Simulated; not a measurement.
Computed results, one entry a study.

### Simulated STM of Fe monolayer on Pt(111), started ferromagnetic

The cell holds 10 atoms: 8 Pt and 2 Fe. Its edges and angles: a = 5.544 Å, b = 2.772 Å, c = 26.013 Å, α = 90.0°, β = 90.0°, γ = 60.0°. Vacuum lies along c.

```xyz
10
Lattice="5.5437 0.0000 0.0000 1.3859 2.4005 0.0000 0.0000 0.0000 26.0129" Properties=species:S:1:pos:R:3
Pt    2.7719    1.6003    8.5000
Pt    5.5437    1.6003    8.5000
Pt    0.0000    0.0000   10.7632
Pt    2.7719    0.0000   10.7632
Pt    1.3832    0.7990   13.0991
Pt    4.1551    0.7990   13.0991
Pt    2.7677    1.6044   15.4976
Pt    5.5396    1.6044   15.4976
Fe   -0.0043    0.0038   17.5682
Fe    2.7676    0.0038   17.5682
```

```
method                                                              : plane-wave DFT, PBE, built-in PAW; Tersoff-Hamann images (and 3 further levels or steps)
program                                                             : unnamed code
settings of one run                                                 : cutoff 420 eV, 12×24×1 k-mesh, Fermi-Dirac occupations, smearing width 0.05 eV, collinear spin, surface Fe monolayer on Pt(111), started ferromagnetic, biases (-0.2, -0.7, -1.5, 0.2, 0.7, 1.5) V, heights (3, 5) Å, PAW set soft 2, starting moments 0 0 0 0 0 0 0 0 3 3 μB
cost                                                                : 6 runs, 67 min in all on 4 threads of Arm Neoverse V1, shared host (the runs of this entry)
notes                                                               : The run is spin-polarised, with a total moment of 6.51 μB a cell (absolute 7.10). The program’s warnings: xc potential rough in thin density. The in-plane cell was held at the value typed in, not relaxed. Spin-orbit coupling is left out, which matters for the bands of elements this heavy.
work function                                                       : 4.52 eV
filled states, sample bias -0.2 V, setpoint the mean density at 3 Å : corrugation 0.15 Å, highest over Pt
filled states, sample bias -0.2 V, setpoint the mean density at 5 Å : corrugation 0.022 Å, highest over Pt
filled states, sample bias -0.7 V, setpoint the mean density at 3 Å : corrugation 0.088 Å, highest over Pt
filled states, sample bias -0.7 V, setpoint the mean density at 5 Å : corrugation 0.013 Å, highest over Pt
filled states, sample bias -1.5 V, setpoint the mean density at 3 Å : corrugation 0.049 Å, highest 1.6 Å off the nearest upper atom (Fe)
filled states, sample bias -1.5 V, setpoint the mean density at 5 Å : corrugation 0.0086 Å, too flat to name a site
empty states, sample bias +0.2 V, setpoint the mean density at 3 Å  : corrugation 0.026 Å, highest over Pt
empty states, sample bias +0.2 V, setpoint the mean density at 5 Å  : corrugation 0.0042 Å, too flat to name a site
empty states, sample bias +0.7 V, setpoint the mean density at 3 Å  : corrugation 0.018 Å, highest over Fe
empty states, sample bias +0.7 V, setpoint the mean density at 5 Å  : corrugation 0.0016 Å, too flat to name a site
empty states, sample bias +1.5 V, setpoint the mean density at 3 Å  : corrugation 0.051 Å, highest over Fe
empty states, sample bias +1.5 V, setpoint the mean density at 5 Å  : corrugation 0.0022 Å, too flat to name a site
```

The bright spots lie over Pt or, by bias and height, over a site between the upper atoms in the filled states and over Pt or, by bias and height, over Fe in the empty states, with corrugations from 0.0016 to 0.15 Å. Between 3 and 5 Å the density falls as exp(−2κz) with κ from 1.04 to 1.22 Å⁻¹, so the current drops by a factor of 8.0 to 11 per ångström.

[Logs are printed without paths, hosts, clocks, repeated set-up lines and the standing remarks that a program may print on its own settings, such as how far it seeks lower states.]

[Hosts, paths, dates, database ids (printed as entryN), source tags and the programs' standing remarks are cut or masked in the printed files.]
